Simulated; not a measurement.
## 1T-NiCl2 monolayer in a perpendicular field

Wanted: the out-of-plane response of the 1T-NiCl2 monolayer. A positive field points along +c.

Calculated with an electronic-structure code; plane-wave DFT, PBE-D3(BJ), built-in PAW.

## 1. The starting structure

The cell holds 3 atoms: 2 Cl and 1 Ni. Cell: a = 3.500 Å, b = 3.500 Å, c = 34.629 Å, α = 90.0°, β = 90.0°, γ = 120.0°. Vacuum lies along c.

## 2. Relaxation

The starting cell is a guess, so the in-plane lattice and the atoms are relaxed first, with the slab cut off from its images along the normal.

File input.yaml:

```yaml
crystal:
  lattice:
    - [3.5, 0.0, 0.0]
    - [-1.75, 3.0310889132, 0.0]
    - [0.0, 0.0, 34.6288692311]
  atoms:
    - { symbol: Cl, position: [0.6666666667, 0.3333333333, 0.4735932869] }
    - { symbol: Ni, position: [0.0, 0.0, 0.5], spin: 2.0 }
    - { symbol: Cl, position: [0.3333333333, 0.6666666667, 0.5264067131] }
  periodic: [true, true, false]
magnetization:
  spin_polarized: true
kpoints:
  mp_grid: { grid: [12, 12, 1] }
hamiltonian:
  xc: pbe
  dispersion: d3bj
scf:
  occupations: { method: fermi_dirac, width: 0.05 }
  convergence: { dr2_threshold: 1.0e-09 }
relax:
  f_tol: 0.004
  max_steps: 90
  cell: {}
output:
  write_potential: true
  write_density: true
  volumetric_format: npy
```

Run with:

```console
$ dft run input.yaml --threads 2 --pin off --max-ram 3072MiB --backend cpu --events-out ev --progress --plain --runs-dir out
```

Numbers of over 12 decimals in the logs are rounded to 6 here.

What it wrote:

```text
Warning: relax.cell: scf.convergence.dr2_threshold = 1e-9 eV is looser than the 2.14404942963e-10 eV advised for a relaxation that steers and ends on the stress (1e-10 eV for each atom of the cell: 3, times the square of relax.cell.stress_2d_tol = 0.05 N/m over 11.8 Å (the atoms' height at the walk's start and 5 Å past either face), 4.227e-2 GPa, over a crystal's default 0.05). What an SCF threshold leaves in a stress goes as its square root, and in the free energy as the threshold itself, and one threshold admits the most on a small cell: [figures from the program's tests cut] Set scf.convergence.dr2_threshold to 2.14404942963e-10 eV or tighter. [rest of the remark cut]
Engine: dft, aarch64-unknown-linux-gnu
Pseudopotentials: kind: paw
Pseudopotential: Cl, paw, valence charge 7, recommended cutoff 420 eV (normal), Cl.paw
Pseudopotential: Ni, paw, valence charge 18, recommended cutoff 420 eV (normal), Ni.paw
Functional definition: PBE
  parameter kappa = 0.804
  parameter beta = 0.066725
  exchange = pbe_x(kappa = kappa, mu = beta*pi^2/3)
  correlation = pbe_c(beta = beta)
Crystal: 3 atoms, lattice volume = 367.371 Å³
Basis set: ecut = 420 eV, 7153 PW (Γ), exchange–correlation on 48×48×480 points (8 copies of the dense FFT grid, shifted against one another)
Bands: 21, of which v1, the nominal top of the filled ones, is band 16 counted from 1 (15 counted from 0)
Symmetry: 12 space group operations
Space group: P-3m1 (ITA 164), of the structure as read, at distance tolerance 7.2e-5 Å
Magnetic group: BNS 164.85 (UNI 1315), of the structure as read, at distance tolerance 7.2e-5 Å
k-points: 19 of 144
Non-local potential: Cl, projectors of the file, l = 0: 2, l = 1: 2, l = 2: 2
Non-local potential: Ni, projectors of the file, l = 0: 3, l = 1: 2, l = 2: 3, l = 3: 1
PAW form: soft (Blöchl's): semilocal exchange-correlation on the pseudo side does not see the compensation charge
PAW one-centre angular grid: Cl, 110 points (default); XC on 64 Gauss nodes
PAW one-centre angular grid: Ni, 590 points (default); XC on 64 Gauss nodes
Initial density: superposition of atomic densities (neutral atoms: chi_scale 0, normalization atom)
Starting moments: Σ|m| = 2 μB on 1 of 3 sites
Initial wavefunctions: pseudopotential atomic-orbital guess
Functional: x = pbe(κ = 0.804, μ = 0.219515), c = pbe(β = 0.066725)
iter 1 solved again at ethr=1.83e-3 eV; its pass at ethr=3.10e-3 eV (dr2=5.85e-1 eV) is discarded
SCF iter   1: F=—  HF=-7998.110691 eV  |F-HF|=—  |Δ(HF+E_count)|=         —  Δρ=1.85e-2 (↑8.45e-3 ↓1.85e-2)  dr2=5.77e-1  dr2_m=3.48e-1  M=2.000 μB ∫|m|=2.027 μB  β_m=0.30  ethr=1.83e-3  ⟨swp⟩=1.1  Hψ=7943  notcnv=0
Mixer restart at iter 1: flushing history
preconditioner: auto → Resta (q_TF=auto, 1.816 Å⁻¹)  ε∞=1.7  [insulator: Δε(μ)=0.776 eV  Ē_g=11.394 eV  σ=0.050 eV  W_gap=1.00  n_scr=20 (ndim 8)  ℏωp=9.5 eV  f_vac=0.837  D(μ)=0.00/eV (n_scr^D=0)  ε∞_Penn≈1.7  vacuum switching on, ρ_ref=9.4e-3 e/Å³]
spin=Collinear: Resta preconditioning applied to the charge; magnetization (m = ρ↑ − ρ↓) channel mixes plain (no charge-response kernel on spin).
SCF iter   2: F=—  HF=-7998.457034 eV  |F-HF|=—  |Δ(HF+E_count)|=   3.46e-1  Δρ=1.44e-2 (↑5.50e-3 ↓1.44e-2)  dr2=2.74e-1  dr2_m=2.18e-1  M=2.000 μB ∫|m|=2.028 μB  β_m=0.61  ethr=1.80e-3  ⟨swp⟩=3.0  Hψ=1158  notcnv=0
SCF iter   3: F=—  HF=-7999.660698 eV  |F-HF|=—  |Δ(HF+E_count)|=         —  Δρ=8.14e-3 (↑8.14e-3 ↓3.87e-3)  dr2=2.21e-1  dr2_m=3.49e-2  M=2.000 μB ∫|m|=2.043 μB  β_m=0.61  ethr=8.57e-4  ⟨swp⟩=5.5  Hψ=2541  notcnv=0  defer=1
SCF iter   4: F=—  HF=-7999.735721 eV  |F-HF|=—  |Δ(HF+E_count)|=   7.50e-2  Δρ=1.12e-2 (↑4.39e-3 ↓1.12e-2)  dr2=6.01e-1  dr2_m=4.37e-2  M=1.999 μB ∫|m|=2.046 μB  β_m=0.47  ethr=6.91e-4  ⟨swp⟩=3.4  Hψ=2275  notcnv=0
SCF iter   5: F=—  HF=-7999.635961 eV  |F-HF|=—  |Δ(HF+E_count)|=   9.98e-2  Δρ=2.22e-3 (↑2.22e-3 ↓1.32e-3)  dr2=2.54e-3  dr2_m=9.78e-3  M=2.000 μB ∫|m|=2.049 μB  β_m=0.59  ethr=6.91e-4  ⟨swp⟩=3.8  Hψ=2007  notcnv=0
SCF iter   6: F=—  HF=-7999.646300 eV  |F-HF|=—  |Δ(HF+E_count)|=   1.03e-2  Δρ=6.77e-4 (↑2.39e-4 ↓6.77e-4)  dr2=7.03e-4  dr2_m=6.24e-4  M=1.999 μB ∫|m|=2.054 μB  β_m=0.66  ethr=7.93e-6  ⟨swp⟩=3.5  Hψ=2304  notcnv=0
SCF iter   7: F=—  HF=-7999.646524 eV  |F-HF|=—  |Δ(HF+E_count)|=   2.25e-4  Δρ=1.43e-4 (↑1.43e-4 ↓1.00e-4)  dr2=1.19e-4  dr2_m=4.52e-6  M=1.999 μB ∫|m|=2.055 μB  β_m=0.76  ethr=2.20e-6  ⟨swp⟩=3.6  Hψ=1714  notcnv=0
SCF iter   8: F=—  HF=-7999.646503 eV  |F-HF|=—  |Δ(HF+E_count)|=   2.16e-5  Δρ=1.70e-5 (↑1.10e-5 ↓1.70e-5)  dr2=1.33e-6  dr2_m=4.69e-7  M=1.999 μB ∫|m|=2.055 μB  β_m=0.73  ethr=3.72e-7  ⟨swp⟩=3.0  Hψ=1500  notcnv=0
SCF iter   9: F=—  HF=-7999.646503 eV  |F-HF|=—  |Δ(HF+E_count)|=   5.32e-7  Δρ=4.70e-6 (↑3.53e-6 ↓4.70e-6)  dr2=7.66e-8  dr2_m=4.51e-8  M=1.999 μB ∫|m|=2.055 μB  β_m=0.71  ethr=4.16e-9  ⟨swp⟩=3.4  Hψ=1860  notcnv=0
SCF iter  10: F=—  HF=-7999.646503 eV  |F-HF|=—  |Δ(HF+E_count)|=   3.15e-8  Δρ=1.42e-6 (↑6.51e-7 ↓1.42e-6)  dr2=8.92e-9  dr2_m=1.67e-9  M=1.999 μB ∫|m|=2.055 μB  β_m=0.85  ethr=2.39e-10  ⟨swp⟩=3.1  Hψ=1643  notcnv=0
SCF iter  11: F=—  HF=-7999.646503 eV  |F-HF|=—  |Δ(HF+E_count)|=   1.15e-8  Δρ=5.60e-7 (↑1.18e-7 ↓5.60e-7)  dr2=8.06e-10  dr2_m=2.75e-10  M=1.999 μB ∫|m|=2.055 μB  β_m=0.85  ethr=2.79e-11  ⟨swp⟩=3.2  Hψ=1633  notcnv=0
SCF iter  12: F=-7999.646503 eV  HF=-7999.646503 eV  |F-HF|=5.46e-12  |Δ(HF+E_count)|=  7.86e-10  Δρ=1.06e-7 (↑3.57e-8 ↓1.06e-7)  dr2=5.04e-11  dr2_m=1.02e-11  M=1.999 μB ∫|m|=2.055 μB  ethr=2.52e-12  ⟨swp⟩=7.8  Hψ=5994  notcnv=0
SCF 1 converged in 12 iterations: F = -7999.646503 eV  dr2 = 5.04e-11
  greatest PAW one-centre occupation: 1.002 electrons in one spin orbital (limit 2), on the Ni atom at site 1 (counted from 0), in its partial waves of l = 1
relax step   1: F+E_penalty+E_count = -7999.64650337 eV  Δ(F+E_penalty+E_count) = +0.000e0 eV  max|allowed force component| = 4.395e0 eV/Å  Δτ_max = 0.0000 Å  P = +11.065 N/m  Ω = 367.371 Å³  fix = [c, alpha, beta]  reactions: c +0.000 N/m  (12 SCF iters, accepted)
Crystal: 3 atoms, lattice volume = 366.607 Å³
Basis set: ecut = 420 eV, 7141 PW (Γ), exchange–correlation on 48×48×480 points (8 copies of the dense FFT grid, shifted against one another)
Initial density: handed on by an earlier stage of this run
Starting moments: Σ|m| = 2 μB on 1 of 3 sites; this step starts from the density that it was given
Initial wavefunctions: those handed on with the density
iter 1 solved again at ethr=1.40e-4 eV; its pass at ethr=3.10e-3 eV (dr2=4.47e-2 eV) is discarded
[...]
relax step   5: F+E_penalty+E_count = -8001.17154170 eV  Δ(F+E_penalty+E_count) = -5.921e-4 eV  max|allowed force component| = 5.984e-3 eV/Å  Δτ_max = 0.0051 Å  P = +0.116 N/m  Ω = 356.713 Å³  energy of the carried Pulay correction = +2.933e-4 eV  fix = [c, alpha, beta]  reactions: c +0.000 N/m  (8 SCF iters, accepted)
[...]
relax step   6: F+E_penalty+E_count = -8001.17161342 eV  Δ(F+E_penalty+E_count) = -7.172e-5 eV  max|allowed force component| = 3.303e-3 eV/Å  Δτ_max = 0.0002 Å  P = +0.028 N/m  Ω = 357.423 Å³  energy of the carried Pulay correction = +2.735e-4 eV  fix = [c, alpha, beta]  reactions: c +0.000 N/m  (8 SCF iters, accepted)
Initial wavefunctions: pseudopotential atomic-orbital guess (no wavefunctions were taken with the density)
iter 1 solved again at ethr=2.00e-6 eV; its pass at ethr=3.10e-3 eV (dr2=6.41e-4 eV) is discarded
SCF iter   1: F=—  HF=-8001.171359 eV  |F-HF|=—  |Δ(HF+E_count)|=         —  Δρ=1.94e-5 (↑6.09e-6 ↓1.94e-5)  dr2=1.72e-6  dr2_m=2.07e-7  M=2.000 μB ∫|m|=2.072 μB  β_m=0.65  ethr=2.00e-6  ⟨swp⟩=4.5  Hψ=9552  notcnv=0
eigensolver tolerance schedule: the retry pair's looser diagonalisation over-reported the residual by 372.44 of it (diagonalisation noise at 0.32 of the residual, at the tolerance the schedule requests for it); recorded, not acted on — ethr = c·dr2/N_el stays at c = 1.0e-1
preconditioner: auto → Resta (q_TF=auto, 1.825 Å⁻¹)  ε∞=1.8  [insulator: Δε(μ)=1.185 eV  Ē_g=10.734 eV  σ=0.050 eV  W_gap=1.00  n_scr=20 (ndim 8)  ℏωp=9.6 eV  f_vac=0.820  D(μ)=0.00/eV (n_scr^D=0)  ε∞_Penn≈1.8  vacuum switching on, ρ_ref=8.4e-3 e/Å³]
spin=Collinear: Resta preconditioning applied to the charge; magnetization (m = ρ↑ − ρ↓) channel mixes plain (no charge-response kernel on spin).
SCF iter   2: F=—  HF=-8001.171324 eV  |F-HF|=—  |Δ(HF+E_count)|=   3.54e-5  Δρ=3.14e-6 (↑3.14e-6 ↓2.96e-6)  dr2=1.03e-7  dr2_m=5.44e-9  M=2.000 μB ∫|m|=2.072 μB  β_m=0.54  ethr=5.36e-9  ⟨swp⟩=3.7  Hψ=1996  notcnv=0
SCF iter   3: F=—  HF=-8001.171324 eV  |F-HF|=—  |Δ(HF+E_count)|=   5.34e-7  Δρ=4.71e-6 (↑4.71e-6 ↓2.22e-6)  dr2=6.18e-8  dr2_m=1.01e-8  M=2.000 μB ∫|m|=2.072 μB  β_m=0.50  ethr=3.23e-10  ⟨swp⟩=3.0  Hψ=1680  notcnv=0
SCF iter   4: F=—  HF=-8001.171324 eV  |F-HF|=—  |Δ(HF+E_count)|=   6.94e-8  Δρ=4.34e-6 (↑7.21e-7 ↓4.34e-6)  dr2=5.98e-8  dr2_m=1.88e-8  M=2.000 μB ∫|m|=2.072 μB  β_m=0.50  ethr=1.93e-10  ⟨swp⟩=2.4  Hψ=1461  notcnv=0
SCF iter   5: F=—  HF=-8001.171324 eV  |F-HF|=—  |Δ(HF+E_count)|=   2.02e-7  Δρ=2.32e-6 (↑1.83e-6 ↓2.32e-6)  dr2=6.02e-9  dr2_m=1.26e-8  M=2.000 μB ∫|m|=2.072 μB  β_m=0.75  ethr=1.87e-10  ⟨swp⟩=3.3  Hψ=1613  notcnv=0
SCF iter   6: F=—  HF=-8001.171325 eV  |F-HF|=—  |Δ(HF+E_count)|=   1.03e-7  Δρ=1.13e-6 (↑4.53e-7 ↓1.13e-6)  dr2=1.18e-8  dr2_m=5.80e-10  M=2.000 μB ∫|m|=2.072 μB  β_m=0.72  ethr=1.88e-11  ⟨swp⟩=3.6  Hψ=1963  notcnv=0
SCF iter   7: F=—  HF=-8001.171325 eV  |F-HF|=—  |Δ(HF+E_count)|=   2.69e-8  Δρ=5.72e-7 (↑1.36e-7 ↓5.72e-7)  dr2=1.73e-9  dr2_m=1.91e-10  M=2.000 μB ∫|m|=2.072 μB  β_m=0.74  ethr=1.88e-11  ⟨swp⟩=3.1  Hψ=1587  notcnv=0
SCF iter   8: F=—  HF=-8001.171325 eV  |F-HF|=—  |Δ(HF+E_count)|=   4.91e-9  Δρ=4.63e-8 (↑2.58e-8 ↓4.63e-8)  dr2=6.45e-12  dr2_m=3.10e-12  M=2.000 μB ∫|m|=2.072 μB  β_m=0.87  ethr=5.42e-12  ⟨swp⟩=2.8  Hψ=1617  notcnv=0
SCF iter   9: F=-8001.171325 eV  HF=-8001.171325 eV  |F-HF|=1.82e-12  |Δ(HF+E_count)|=  5.06e-10  Δρ=4.80e-8 (↑3.81e-9 ↓4.80e-8)  dr2=8.63e-12  dr2_m=2.06e-12  M=2.000 μB ∫|m|=2.072 μB  ethr=1.00e-12  ⟨swp⟩=10.5  Hψ=5862  notcnv=0
SCF 7 converged in 9 iterations: F = -8001.171325 eV  dr2 = 8.63e-12
relax step   7: F+E_penalty+E_count = -8001.17132455 eV  Δ(F+E_penalty+E_count) = +2.889e-4 eV  max|allowed force component| = 3.302e-3 eV/Å  Δτ_max = 0.0000 Å  P = +0.030 N/m  Ω = 357.423 Å³  fix = [c, alpha, beta]  reactions: c +0.000 N/m  stress off target by 3.03e-2 N/m on what of the cell is left free  SCF on the basis re-selected at this cell (its energy is not comparable with the rows above)  (9 SCF iters)
basis re-selected at this cell: Δ(F+E_penalty+E_count) = +2.889e-4 eV, ΔP = +0.002 N/m vs the last step (what re-selecting the basis moved, of the pressure what is left beyond the Pulay correction that the steps carried, after the strain that the cell walked since its last selection, with what the two solves' SCF thresholds leave and, on support functions, any second-order correction that the steps lacked; it is no m [...]
WARN: The output density's exchange-correlation potential varies sharply where the density is thin. Do not read a vacuum level from v_tot or v_xc, or from such a field of the output density. On a cell that repeats whose density bears no net charge and no dipole along the vacuum's axis use v_es (v_loc + v_h of the components); under efield.dipole_correction with no amplitude use v_es + v_field, which holds any externa [...]
SCF converged after 9 iterations
Magnetization: 2.0000 μB (17.0000 up, 15.0000 down)
Absolute magnetization: 2.0708 μB (∫|ρ↑−ρ↓|, with the PAW one-centre terms)
Spin contamination: 0.0029 ħ² per cell (⟨S²⟩ above its minimum at these occupations)
Per-site moments (μB) at R_I (Å): [(0.210633, 0.985377), (1.474334, 0.985377), (0.210633, 0.985377)]
Free energy (F): -8001.171325 eV
Harris-Foulkes:  -8001.171325 eV  (|F-HF|=1.82e-12)
Internal energy: -8001.171324 eV  (E = F + TS)
E sigma→0 (E₀):  -8001.171324 eV
Entropy (-TS):   -0.000001 eV (-0.000 meV/atom)
Fermi energy:    -6.001868 eV
--- Per-component energies (eV) ---
  E_band       = -904.322862
  E_kinetic    = 599.275338
  E_local      = -72630.949932  (includes V_loc(G=0)·N_el)
  E_nonlocal   = 699.531649
  E_hartree    = 35651.126339
  E_xc         = -296.216671
  E_vxc        = -349.642636  (∫ρ·V_xc dr)
  E_paw        = -2952.067278  (= ΣΔE_a)
  E_vpaw       = -524.790260  (= ΣTr[D̂ρ^β])
  E_aug_tail   = 0.000686  (compensation charges beyond the density's cutoff)
  E_ewald      = 30928.676366
  E_disp       = -0.547822  (pairwise vdW)
  E_smearing   = -0.000001  (= −TS)
  E_closure    = 0.000000  (closes the sum)
  Σ components = -8001.171325   (vs F -8001.171325, Δ=0.00e0)
--- Forces (eV/Å), atoms counted from 1 ---
  atom   1  Cl    -0.00000000     0.00000000     0.00330188
  atom   2  Ni    -0.00000000    -0.00000000     0.00000000
  atom   3  Cl    -0.00000000    -0.00000000    -0.00330188
  max |Σ_I F_I| component: 1.85e-17 eV/Å
--- 2D stress c σ (N/m, compression-positive) ---
        0.030273      -0.000000      -0.000000
       -0.000000       0.030273       0.000000
       -0.000000       0.000000       0.000000
  P = ½ c Tr σ = 0.0303 N/m
--- Band table (eV; the first three rows and the last of 38) ---
  k-point 0 ↑: bands = [... 12 lower, -8.1699, -8.1699, -7.9044, -6.5501, -6.5501, -1.6764, -0.5185, -0.1650, ... 1 higher]
  k-point 1 ↑: bands = [... 12 lower, -8.2354, -8.0041, -7.7630, -6.7472, -6.5996, -1.4232, -0.3614, 0.0969, ... 1 higher]
  k-point 2 ↑: bands = [... 12 lower, -8.2768, -7.8483, -7.6797, -7.1295, -6.7021, -0.8260, -0.0661, 0.3235, ... 1 higher]
  k-point 18 ↓: bands = [... 12 lower, -7.2997, -7.0131, -7.0131, -5.2081, -5.2081, 0.0856, 2.1892, 2.1892, ... 1 higher]
  the weakly bound empty levels are not read free of the cell's end (no_gap_told)
--- Relaxed structure (6 steps of the walk, 6 accepted, 1 SCFs on fresh bases) ---
  F+E_penalty+E_count = -8001.17132455 eV   max|allowed force component| = 3.302e-3 eV/Å   (the final SCF, on the basis selected at the relaxed cell)
  cell:  # Å, volume = 357.4233 Å³
    - [3.452287, 0.0, 0]
    - [-1.726144, 2.989769, 0]
    - [0, 0, 34.6288692311]
  atoms:
    - { symbol: Cl, position: [0.666667, 0.333333, 0.461978] }
    - { symbol: Ni, position: [0, 0, 0.5] }
    - { symbol: Cl, position: [0.333333, 0.666667, 0.538022] }
```

Wall time 73 s (2 threads of Arm Neoverse V1, shared host); peak memory 0.72 GiB.

The steps of the relaxation:

| step | energy less that of the first step (eV) | largest force component (eV/Å) | volume (Å³) |
| --- | --- | --- | --- |
| 1 | 0.0000 | 4.3947 | 367.37 |
| 2 | -1.1895 | 1.8496 | 366.61 |
| 3 | -1.5108 | 0.3523 | 357.22 |
| 4 | -1.5244 | 0.0598 | 355.98 |
| 5 | -1.5250 | 0.0060 | 356.71 |
| 6 | -1.5251 | 0.0033 | 357.42 |
| 7* | -1.5248 | 0.0033 | 357.42 |

Relaxation steps marked * repeat the geometry before them on a plane-wave basis chosen anew for their cell, so energy and pressure can jump there.

The run keeps the 12 symmetry operations that it works with, so distortions that break them were not tested.

| cell as run | before | after | change |
| --- | --- | --- | --- |
| a (Å) | 3.500 | 3.452 | -1.4 % |
| b (Å) | 3.500 | 3.452 | -1.4 % |

The atoms that moved most (Å, along periodic axes as changes of fractional coordinates times the final cell, across vacuum about the mean position):

| atom | dx | dy | dz | length |
| --- | --- | --- | --- | --- |
| Cl1 | 0.000 | 0.000 | -0.402 | 0.402 |
| Cl3 | 0.000 | 0.000 | 0.402 | 0.402 |

Final coordinates:

```xyz
3
Lattice="3.4523 0.0000 0.0000 -1.7261 2.9898 0.0000 0.0000 0.0000 34.6289" Properties=species:S:1:pos:R:3
Cl    1.7261    0.9966   15.9978
Ni    0.0000    0.0000   17.3144
Cl    0.0000    1.9932   18.6311
```

This step gave:

```yaml
total_moment: 2.000 μB
site_moments: 0.2106, 1.474, 0.2106 μB
```

Site moment by atom:

| atom | site moment (μB) |
| --- | --- |
| Cl1 | 0.21 |
| Ni2 | 1.47 |
| Cl3 | 0.21 |

The lattice constant a goes from 3.500 to 3.452 Å.

[end of part 1 of 2]

[Logs are printed without paths, hosts, clocks, repeated set-up lines and the standing remarks that a program may print on its own settings, such as how far it seeks lower states.]

[Hosts, paths, dates, database ids (printed as entryN), source tags and the programs' standing remarks are cut or masked in the printed files.]

[Maps of the electrostatic potential energy from the program leave out the sawtooth potential of an applied field or a dipole correction, so their vacuum need not be flat; planar profiles and work functions include it.]
